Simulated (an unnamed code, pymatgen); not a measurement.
# What does CaIn₂Si₂ look like in a diffractometer?

```cif
data_sample
_cell_length_a 4.95598
_cell_length_b 4.95598
_cell_length_c 9.58084
_cell_angle_alpha 90.0000
_cell_angle_beta 90.0000
_cell_angle_gamma 90.0000
_space_group_name_H-M_alt 'I4/mmm'
_space_group_IT_number 139
loop_
_space_group_symop_operation_xyz
  'x,y,z'
  '-x,-y,-z'
  '-y,x,z'
  'y,-x,-z'
  '-x,-y,z'
  'x,y,-z'
  'y,-x,z'
  '-y,x,-z'
  'x,-y,-z'
  '-x,y,z'
  '-y,-x,-z'
  'y,x,z'
  '-x,y,-z'
  'x,-y,z'
  'y,x,-z'
  '-y,-x,z'
  'x+1/2,y+1/2,z+1/2'
  '-x+1/2,-y+1/2,-z+1/2'
  '-y+1/2,x+1/2,z+1/2'
  'y+1/2,-x+1/2,-z+1/2'
  '-x+1/2,-y+1/2,z+1/2'
  'x+1/2,y+1/2,-z+1/2'
  'y+1/2,-x+1/2,z+1/2'
  '-y+1/2,x+1/2,-z+1/2'
  'x+1/2,-y+1/2,-z+1/2'
  '-x+1/2,y+1/2,z+1/2'
  '-y+1/2,-x+1/2,-z+1/2'
  'y+1/2,x+1/2,z+1/2'
  '-x+1/2,y+1/2,-z+1/2'
  'x+1/2,-y+1/2,z+1/2'
  'y+1/2,x+1/2,-z+1/2'
  '-y+1/2,-x+1/2,z+1/2'
loop_
_atom_site_label
_atom_site_type_symbol
_atom_site_fract_x
_atom_site_fract_y
_atom_site_fract_z
_atom_site_occupancy
  In1 In 0.500000 0.000000 0.250000 1
  Ca1 Ca 0.000000 0.000000 0.000000 1
  Si1 Si 0.000000 0.000000 0.37671 1
```

A made-up structure: cell and coordinates come from a r2SCAN relaxation of a made-up starting structure.

Predict the lines for neutrons of λ = 1.909 Å (absorption by In left out), 10° to 125° (lines of intensity 2 or more), with no thermal factor.

| 2θ (°) | d (Å) | I | hkl |
| --- | --- | --- | --- |
| 22.986 | 4.7904 | 4.2 | 002 |
| 25.047 | 4.4019 | 2.0 | 101 |
| 31.611 | 3.5044 | 10.2 | 110 |
| 39.446 | 2.8284 | 96.8 | 112 |
| 41.655 | 2.6845 | 55.9 | 103 |
| 45.311 | 2.4780 | 100.0 | 200 |
| 46.969 | 2.3952 | 2.2 | 004 |
| 51.402 | 2.2010 | 3.8 | 202 |
| 57.723 | 1.9775 | 41.3 | 114 |
| 63.230 | 1.8208 | 56.4 | 213 |
| 64.561 | 1.7872 | 30.1 | 105 |
| 66.014 | 1.7522 | 55.0 | 220 |
| 67.316 | 1.7222 | 4.9 | 204 |
| 70.907 | 1.6456 | 2.4 | 222 |
| 75.040 | 1.5672 | 4.9 | 310 |
| 79.704 | 1.4895 | 65.9 | 312 |
| 81.160 | 1.4673 | 20.6 | 303 |
| 82.125 | 1.4531 | 28.5 | 116 |
| 82.368 | 1.4495 | 44.5 | 215 |
| 84.900 | 1.4142 | 3.8 | 224 |
| 90.651 | 1.3423 | 2.7 | 206 |
| 93.409 | 1.3114 | 46.4 | 314 |
| 98.226 | 1.2626 | 35.3 | 323 |
| 99.436 | 1.2512 | 19.3 | 305 |
| 100.776 | 1.2390 | 36.2 | 400 |
| 105.691 | 1.1976 | 17.8 | 008 |
| 107.946 | 1.1802 | 2.5 | 226 |
| 114.504 | 1.1349 | 27.1 | 332 |
| 114.760 | 1.1333 | 3.8 | 118 |
| 116.092 | 1.1250 | 34.7 | 413 |
| 117.161 | 1.1185 | 48.9 | 316 |
| 117.431 | 1.1169 | 38.2 | 325 |
| 118.929 | 1.1082 | 72.7 | 420 |
| 120.304 | 1.1005 | 3.4 | 404 |
| 124.272 | 1.0797 | 3.5 | 422 |
| 124.554 | 1.0783 | 74.9 | 208 |

The strongest lines are 200 at 45.31°, 112 at 39.45° and 208 at 124.55°. These are simulated lines (pymatgen; kinematic powder neutron diffraction, constant wavelength, bound coherent scattering lengths of natural elements, Lorentz factor 1/(sin² θ cos θ), nuclear scattering alone).

Intensity goes as |F|² × multiplicity × Lorentz factor, with F = Σ b exp(−B s²) × Σ exp 2πi(hx + ky + lz) over the elements, s = sin θ/λ (b in fm):

| hkl | s (Å⁻¹) | In: b·T × phase sum | Ca: b·T × phase sum | Si: b·T × phase sum | abs F | m | L | I |
| --- | --- | --- | --- | --- | --- | --- | --- | --- |
| 200 | 0.202 | 4.07 × (4.00) | 4.70 × (2.00) | 4.15 × (4.00) | 42.3 | 4 | 7.3 | 100.0 |
| 204 | 0.290 | 4.07 × (4.00) | 4.70 × (2.00) | 4.15 × (-4.00) | 9.1 | 8 | 3.9 | 4.9 |
| 222 | 0.304 | 4.07 × (-4.00) | 4.70 × (2.00) | 4.15 × (0.09) | 6.5 | 8 | 3.6 | 2.4 |

For 200, |F| is 100 % of what all atoms in phase would give; for 222 it is 15 %.

Run times and hardware (CaIn2Si2), all on 4 threads of Arm Neoverse V1, shared host:

| program | run | level | atoms | k-mesh | cutoff | wall time |
| --- | --- | --- | --- | --- | --- | --- |
| pymatgen | neutron powder pattern | – | – | – | – | 1.4 s |
| unnamed code | cell relaxation | r2SCAN | 5 | 9×9×9 | 500 eV | 1.7 min |

[Logs are printed without paths, hosts, clocks, repeated set-up lines and the standing remarks that a program may print on its own settings, such as how far it seeks lower states.]

[A formula made up here can match a known compound.]
